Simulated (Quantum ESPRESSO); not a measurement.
# The valence band of ScAl3 as photoemission sees it

Aim: the valence spectrum of ScAl3 from He I to hard X-rays, and which orbitals make each feature.

Main program and level: Quantum ESPRESSO 7.5; DFT, PBE, plane waves, ultrasoft GBRV pseudopotentials, scalar-relativistic, in the first sound run; inputs show where later runs differ.

## (1) Starting point

Symmetry: Pm-3m, No. 221, cubic system. Conventional cell: a = 4.088 Å, b = 4.088 Å, c = 4.088 Å, α = 90.00°, β = 90.00°, γ = 90.00°. Sc has 12 Al at 2.89 Å nearest. Nearest to Al lie 8 Al at 2.89 Å and 4 Sc at 2.89 Å. Farther neighbours are not listed.

## (2) The base run: self-consistent run

First the self-consistent run; potential, DOS and bands follow from it in later steps.

The input, scf.in:

```
&control
  calculation = 'scf'
  prefix = 'pes'
  outdir = './tmp'
  pseudo_dir = './pp'
  tprnfor = .true.
  tstress = .true.
/
&system
  ibrav = 0
  nat = 4
  ntyp = 2
  ecutwfc = 40.0
  ecutrho = 200.0
  occupations = 'smearing'
  nbnd = 22
  smearing = 'fd'
  degauss = 0.00367
/
&electrons
  conv_thr = 2.4e-08
  mixing_beta = 0.5
  electron_maxstep = 120
/
ATOMIC_SPECIES
Sc 44.9559 sc_pbe_v1.uspp.F.UPF
Al 26.9815 al_pbe_v1.uspp.F.UPF
CELL_PARAMETERS angstrom
 4.087806570 0.000000000 0.000000000
 0.000000000 4.087806570 0.000000000
 0.000000000 0.000000000 4.087806570
ATOMIC_POSITIONS crystal
Sc 0.000000000 0.000000000 0.000000000
Al 0.500000000 0.500000000 0.000000000
Al 0.000000000 0.500000000 0.500000000
Al 0.500000000 0.000000000 0.500000000
K_POINTS automatic
10 10 10 0 0 0
```

Run with:

```sh
$ OMP_NUM_THREADS=1 mpirun -n 4 pw.x -nk 4 -in scf.in > scf.out
```

The program printed:

```text
Program PWSCF v.7.5 starts

     This program is part of the open-source Quantum ESPRESSO suite
     for quantum simulation of materials; please cite
         "P. Giannozzi et al., J. Phys.:Condens. Matter 21 395502 (2009);
         "P. Giannozzi et al., J. Phys.:Condens. Matter 29 465901 (2017);
         "P. Giannozzi et al., J. Chem. Phys. 152 154105 (2020);
          URL
     in publications or presentations arising from this work. More details at

     Parallel version (MPI & OpenMP), running on       4 processor cores
     Number of MPI processes:                 4
     Threads/MPI process:                     1

     MPI processes distributed on     1 nodes
     11092 MiB available memory on the printing compute node when the environment starts

     Current dimensions of program PWSCF are:
     Max number of different atomic species (ntypx) = 10
     Max number of k-points (npk) =  40000
     Max angular momentum in pseudopotentials (lmaxx) =  4
     Message from routine setup:
     using ibrav=0 with symmetry is DISCOURAGED, use correct ibrav instead

     K-points division:     npool     =       4
     Subspace diagonalization in iterative solution of the eigenvalue problem:
     a serial algorithm will be used

     G-vector sticks info
     --------------------
     sticks:   dense  smooth     PW     G-vecs:    dense   smooth      PW
     Sum         949     757    241                22119    15659    2721

     Using Slab Decomposition

     bravais-lattice index     =            0
     lattice parameter (alat)  =       7.7248  a.u.
     unit-cell volume          =     460.9646 (a.u.)^3
     number of atoms/cell      =            4
     number of atomic types    =            2
     number of electrons       =        20.00
     number of Kohn-Sham states=           22
     kinetic-energy cutoff     =      40.0000  Ry
     charge density cutoff     =     200.0000  Ry
     scf convergence threshold =      2.4E-08
     mixing beta               =       0.5000
     number of iterations used =            8  plain     mixing
     Exchange-correlation= SLA  PW   PBE  PBE
                           (   1   4   3   4   0   0   0)

     celldm(1)=   7.724835  celldm(2)=   0.000000  celldm(3)=   0.000000
     celldm(4)=   0.000000  celldm(5)=   0.000000  celldm(6)=   0.000000

     crystal axes: (cart. coord. in units of alat)
               a(1) = (   1.000000   0.000000   0.000000 )
               a(2) = (   0.000000   1.000000   0.000000 )
               a(3) = (   0.000000   0.000000   1.000000 )

     reciprocal axes: (cart. coord. in units 2 pi/alat)
               b(1) = (  1.000000  0.000000  0.000000 )
               b(2) = (  0.000000  1.000000  0.000000 )
               b(3) = (  0.000000  0.000000  1.000000 )

     PseudoPot. # 1 for Sc read from file:
     ./pp/sc_pbe_v1.uspp.F.UPF
     Pseudo is Ultrasoft + core correction, Zval = 11.0
     Generated by new atomic code, or converted to UPF format
     Using radial grid of  849 points,  6 beta functions with:
                l(1) =   0
                l(2) =   0
                l(3) =   1
                l(4) =   1
                l(5) =   2
                l(6) =   2
     Q(r) pseudized with  6 coefficients,  rinner =    1.200   1.200   1.200
                                                       1.200   1.200

     PseudoPot. # 2 for Al read from file:
     ./pp/al_pbe_v1.uspp.F.UPF
     Pseudo is Ultrasoft + core correction, Zval =  3.0
     Generated by new atomic code, or converted to UPF format
     Using radial grid of  893 points,  3 beta functions with:
                l(1) =   0
                l(2) =   1
                l(3) =   2
     Q(r) pseudized with  8 coefficients,  rinner =    0.900   0.900   0.900
                                                       0.900   0.900

     atomic species   valence    mass     pseudopotential
     Sc               11.00    44.95590     Sc( 1.00)
     Al                3.00    26.98150     Al( 1.00)

     48 Sym. Ops., with inversion, found

   Cartesian axes

     site n.     atom                  positions (alat units)
         1        Sc     tau(   1) = (   0.0000000   0.0000000   0.0000000  )
         2        Al     tau(   2) = (   0.5000000   0.5000000   0.0000000  )
         3        Al     tau(   3) = (   0.0000000   0.5000000   0.5000000  )
         4        Al     tau(   4) = (   0.5000000   0.0000000   0.5000000  )

     number of k points=    56  Fermi-Dirac smearing, width (Ry)=  0.0037
                       cart. coord. in units 2pi/alat
        k(    1) = (   0.0000000   0.0000000   0.0000000), wk =   0.0020000
        k(    2) = (   0.0000000   0.0000000   0.1000000), wk =   0.0120000
        k(    3) = (   0.0000000   0.0000000   0.2000000), wk =   0.0120000
        k(    4) = (   0.0000000   0.0000000   0.3000000), wk =   0.0120000
        k(    5) = (   0.0000000   0.0000000   0.4000000), wk =   0.0120000
        k(    6) = (   0.0000000   0.0000000  -0.5000000), wk =   0.0060000
        k(    7) = (   0.0000000   0.1000000   0.1000000), wk =   0.0240000
        k(    8) = (   0.0000000   0.1000000   0.2000000), wk =   0.0480000
        k(    9) = (   0.0000000   0.1000000   0.3000000), wk =   0.0480000
        k(   10) = (   0.0000000   0.1000000   0.4000000), wk =   0.0480000
        k(   11) = (   0.0000000   0.1000000  -0.5000000), wk =   0.0240000
        k(   12) = (   0.0000000   0.2000000   0.2000000), wk =   0.0240000
        k(   13) = (   0.0000000   0.2000000   0.3000000), wk =   0.0480000
        k(   14) = (   0.0000000   0.2000000   0.4000000), wk =   0.0480000
        k(   15) = (   0.0000000   0.2000000  -0.5000000), wk =   0.0240000
        k(   16) = (   0.0000000   0.3000000   0.3000000), wk =   0.0240000
[...]
k(   49) = (   0.3000000   0.3000000  -0.5000000), wk =   0.0240000
        k(   50) = (   0.3000000   0.4000000   0.4000000), wk =   0.0480000
        k(   51) = (   0.3000000   0.4000000  -0.5000000), wk =   0.0480000
        k(   52) = (   0.3000000  -0.5000000  -0.5000000), wk =   0.0120000
        k(   53) = (   0.4000000   0.4000000   0.4000000), wk =   0.0160000
        k(   54) = (   0.4000000   0.4000000  -0.5000000), wk =   0.0240000
        k(   55) = (   0.4000000  -0.5000000  -0.5000000), wk =   0.0120000
        k(   56) = (  -0.5000000  -0.5000000  -0.5000000), wk =   0.0020000

     Dense  grid:    22119 G-vectors     FFT dimensions: (  36,  36,  36)

     Smooth grid:    15659 G-vectors     FFT dimensions: (  32,  32,  32)

     Estimated max dynamical RAM per process >      43.65 MB

[...]
k = 0.0000 0.0000 0.2000 (  1971 PWs)   bands (ev):

   -39.7772 -18.4893 -18.4772 -18.4772  -0.4806   4.6395   6.8768   7.4155
     7.4155   8.5668  10.3523  10.3523  10.6369  11.6771  12.0996  14.4218
    14.4218  14.4994  15.6021  15.9900  16.1513  16.1514

          k = 0.0000 0.0000 0.3000 (  1968 PWs)   bands (ev):

   -39.7768 -18.4993 -18.4763 -18.4763  -0.0355   3.4978   7.1988   7.4514
     7.4514   9.2481  10.2538  10.2538  10.7380  11.1243  12.1340  13.8836
    13.8836  15.0167  15.4914  15.9002  16.6748  16.6748

          k = 0.0000 0.0000 0.4000 (  1968 PWs)   bands (ev):

   -39.7765 -18.5073 -18.4755 -18.4755   0.5516   2.4768   7.4764   7.4764
     7.5561  10.0140  10.2146  10.2146  10.3579  10.8252  11.8673  13.4108
    13.4108  14.4926  16.0435  16.6249  16.9561  17.5248

          k = 0.0000 0.0000-0.5000 (  1984 PWs)   bands (ev):

   -39.7764 -18.5104 -18.4753 -18.4753   1.0221   1.8597   7.4847   7.4847
     7.7403  10.0349  10.2099  10.2099  10.5866  10.8600  11.3849  13.2324
    13.2324  14.3720  16.0859  16.5277  18.1222  18.1223

          k = 0.0000 0.1000 0.1000 (  1959 PWs)   bands (ev):

   -39.7774 -18.4811 -18.4808 -18.4776  -0.6626   5.7245   6.0667   7.4018
     7.4798   8.4168  10.2618  10.2817  10.7595  11.2810  13.0886  13.6259
    14.6432  14.9316  14.9841  15.7784  16.1585  17.2396

          k = 0.0000 0.1000 0.2000 (  1971 PWs)   bands (ev):

   -39.7771 -18.4890 -18.4802 -18.4769  -0.3907   4.7059   6.1145   7.4491
     7.6246   9.0407  10.0341  10.0413  10.9711  11.9601  12.3441  13.8198
    14.4559  14.6643  15.2955  15.3639  16.2436  16.5615

          k = 0.0000 0.1000 0.3000 (  1967 PWs)   bands (ev):

[...]
13.7246  15.2890  15.4566  15.7484  15.9862  16.6464

          k = 0.0000 0.1000 0.4000 (  1977 PWs)   bands (ev):

[...]
13.4793  14.8571  15.9810  16.0694  17.0719  17.1789

          k = 0.0000 0.1000-0.5000 (  1976 PWs)   bands (ev):

[...]
13.3611  14.7266  16.0317  16.1614  17.4728  18.3968

          k = 0.0000 0.2000 0.2000 (  1957 PWs)   bands (ev):

[...]
14.0325  14.4818  14.9790  15.0719  16.4432  17.2254

          k = 0.0000 0.2000 0.3000 (  1957 PWs)   bands (ev):

[...]
13.8283  14.7742  15.2838  15.4813  16.5832  17.1252

          k = 0.0000 0.2000 0.4000 (  1975 PWs)   bands (ev):

[...]
14.0014  14.6934  15.6353  16.5474  16.6800  17.4163

          k = 0.0000 0.2000-0.5000 (  1968 PWs)   bands (ev):

[...]
13.9121  14.7754  15.7984  16.6302  16.6479  18.2830

          k = 0.0000 0.3000 0.3000 (  1977 PWs)   bands (ev):

[...]
13.6574  15.1065  15.2732  15.5569  16.7141  18.2172

          k = 0.0000 0.3000 0.4000 (  1982 PWs)   bands (ev):

[...]
k = 0.0000 0.3000-0.5000 (  1968 PWs)   bands (ev):

[...]
k = 0.0000 0.4000 0.4000 (  1967 PWs)   bands (ev):

[...]
k = 0.0000 0.4000-0.5000 (  1978 PWs)   bands (ev):

[...]
k = 0.0000-0.5000-0.5000 (  1956 PWs)   bands (ev):

[...]
k = 0.1000 0.1000 0.1000 (  1968 PWs)   bands (ev):

[...]
k = 0.1000 0.1000-0.5000 (  1968 PWs)   bands (ev):

[...]
k = 0.1000 0.2000-0.5000 (  1964 PWs)   bands (ev):

[...]
k = 0.1000 0.3000-0.5000 (  1980 PWs)   bands (ev):

[...]
k = 0.1000 0.4000-0.5000 (  1982 PWs)   bands (ev):

[...]
k = 0.1000-0.5000-0.5000 (  1988 PWs)   bands (ev):

[...]
k = 0.2000 0.2000 0.4000 (  1970 PWs)   bands (ev):

[...]
k = 0.2000 0.2000-0.5000 (  1970 PWs)   bands (ev):

[...]
k = 0.2000 0.3000 0.3000 (  1969 PWs)   bands (ev):

[...]
k = 0.2000 0.3000 0.4000 (  1969 PWs)   bands (ev):

[...]
k = 0.2000 0.3000-0.5000 (  1976 PWs)   bands (ev):

[...]
k = 0.2000 0.4000 0.4000 (  1973 PWs)   bands (ev):

[...]
k = 0.2000 0.4000-0.5000 (  1980 PWs)   bands (ev):

[...]
k = 0.2000-0.5000-0.5000 (  1988 PWs)   bands (ev):

[...]
k = 0.3000 0.3000 0.3000 (  1962 PWs)   bands (ev):

[...]
k = 0.3000 0.3000 0.4000 (  1963 PWs)   bands (ev):

[...]
k = 0.3000 0.3000-0.5000 (  1972 PWs)   bands (ev):

[...]
k = 0.3000 0.4000 0.4000 (  1974 PWs)   bands (ev):

[...]
k = 0.3000 0.4000-0.5000 (  1968 PWs)   bands (ev):

[...]
k = 0.3000-0.5000-0.5000 (  1960 PWs)   bands (ev):

[...]
13.2485  17.1923  17.4548  17.4548  19.0730  20.2900

          k = 0.4000 0.4000 0.4000 (  1941 PWs)   bands (ev):

   -39.7743 -18.5000 -18.4995 -18.4995   2.9641   4.4296   4.4296   5.3639
     6.5572   6.5572   6.9336  10.9456  11.8354  11.8354  13.2069  13.2069
    13.3796  17.7088  17.7088  18.1271  19.7481  19.7481

          k = 0.4000 0.4000-0.5000 (  1942 PWs)   bands (ev):

   -39.7741 -18.5025 -18.4994 -18.4992   3.3441   4.0971   4.5726   5.5427
     6.3076   6.3165   6.8230  10.7412  11.8324  11.8586  13.1798  13.2430
    13.3021  17.9970  18.3705  18.6604  19.4211  19.7138

          k = 0.4000-0.5000-0.5000 (  1952 PWs)   bands (ev):

   -39.7740 -18.5021 -18.5021 -18.4989   3.7844   4.2715   4.2715   5.4893
     6.0350   6.4711   6.4711  10.4951  11.8173  11.8690  13.1989  13.2509
    13.2509  18.8463  18.8463  18.9873  19.6041  20.0720

          k =-0.5000-0.5000-0.5000 (  1904 PWs)   bands (ev):

   -39.7739 -18.5016 -18.5016 -18.5016   4.4072   4.4072   4.4072   4.7058
     6.2282   6.2282   6.2282  10.2028  11.8285  11.8285  13.2401  13.2401
    13.2401  19.9928  19.9928  19.9929  20.1913  20.1913

     the Fermi energy is     9.2256 ev

!    total energy              =    -114.58187362 Ry
     estimated scf accuracy    <          1.4E-09 Ry
     smearing contrib. (-TS)   =      -0.00077850 Ry
     internal energy E=F+TS    =    -114.58109512 Ry

     The total energy is F=E-TS. E is the sum of the following terms:
     one-electron contribution =     -43.46761210 Ry
     hartree contribution      =      28.64008498 Ry
     xc contribution           =     -26.39077607 Ry
     ewald contribution        =     -73.36279193 Ry

     convergence has been achieved in   7 iterations

     Forces acting on atoms (cartesian axes, Ry/au):

     atom    1 type  1   force =     0.00000000    0.00000000    0.00000000
     atom    2 type  2   force =     0.00000000    0.00000000    0.00000000
     atom    3 type  2   force =     0.00000000    0.00000000    0.00000000
     atom    4 type  2   force =     0.00000000    0.00000000    0.00000000

     Total force =     0.000000     Total SCF correction =     0.000000

     Computing stress (Cartesian axis) and pressure

          total   stress  (Ry/bohr**3)                   (kbar)     P=        9.55
   0.00006493   0.00000000   0.00000000            9.55        0.00        0.00
   0.00000000   0.00006493   0.00000000            0.00        9.55        0.00
   0.00000000   0.00000000   0.00006493            0.00        0.00        9.55

     XML data file, charge density, pseudopotentials, collected wavefunctions

     Called by init_run:

     Called by electrons:

     Called by c_bands:

     Called by *egterg:

     Called by h_psi:
                                        0.00s GPU  (     405 calls)

     General routines

     Parallel routines

=------------------------------------------------------------------------------=
   JOB DONE.
=------------------------------------------------------------------------------=
```

The job ended after 6.9 s (4 MPI ranks of Arm Neoverse V1, shared host; 27 s of CPU time).

Numbers from this step:

| Quantity | Value |
| --- | --- |
| free energy | -1558.9658 eV |
| Fermi energy | 9.226 eV |
| pressure | 0.9550 GPa |

The run ends at a pressure of 0.96 GPa.

(Continued in part 2 of 18.)

[Logs are printed without paths, hosts, clocks, repeated set-up lines and the standing remarks that a program may print on its own settings, such as how far it seeks lower states.]

[Hosts, paths, dates, database ids (printed as entryN), source tags and the programs' standing remarks are cut or masked in the printed files.]

[Maps of the electrostatic potential energy from the unnamed code leave out the sawtooth potential of an applied field or a dipole correction, so their vacuum need not be flat; work functions include it.]

[Peak lists hold at most the 14 tallest peaks of each spectrum; further lines can be left out.]
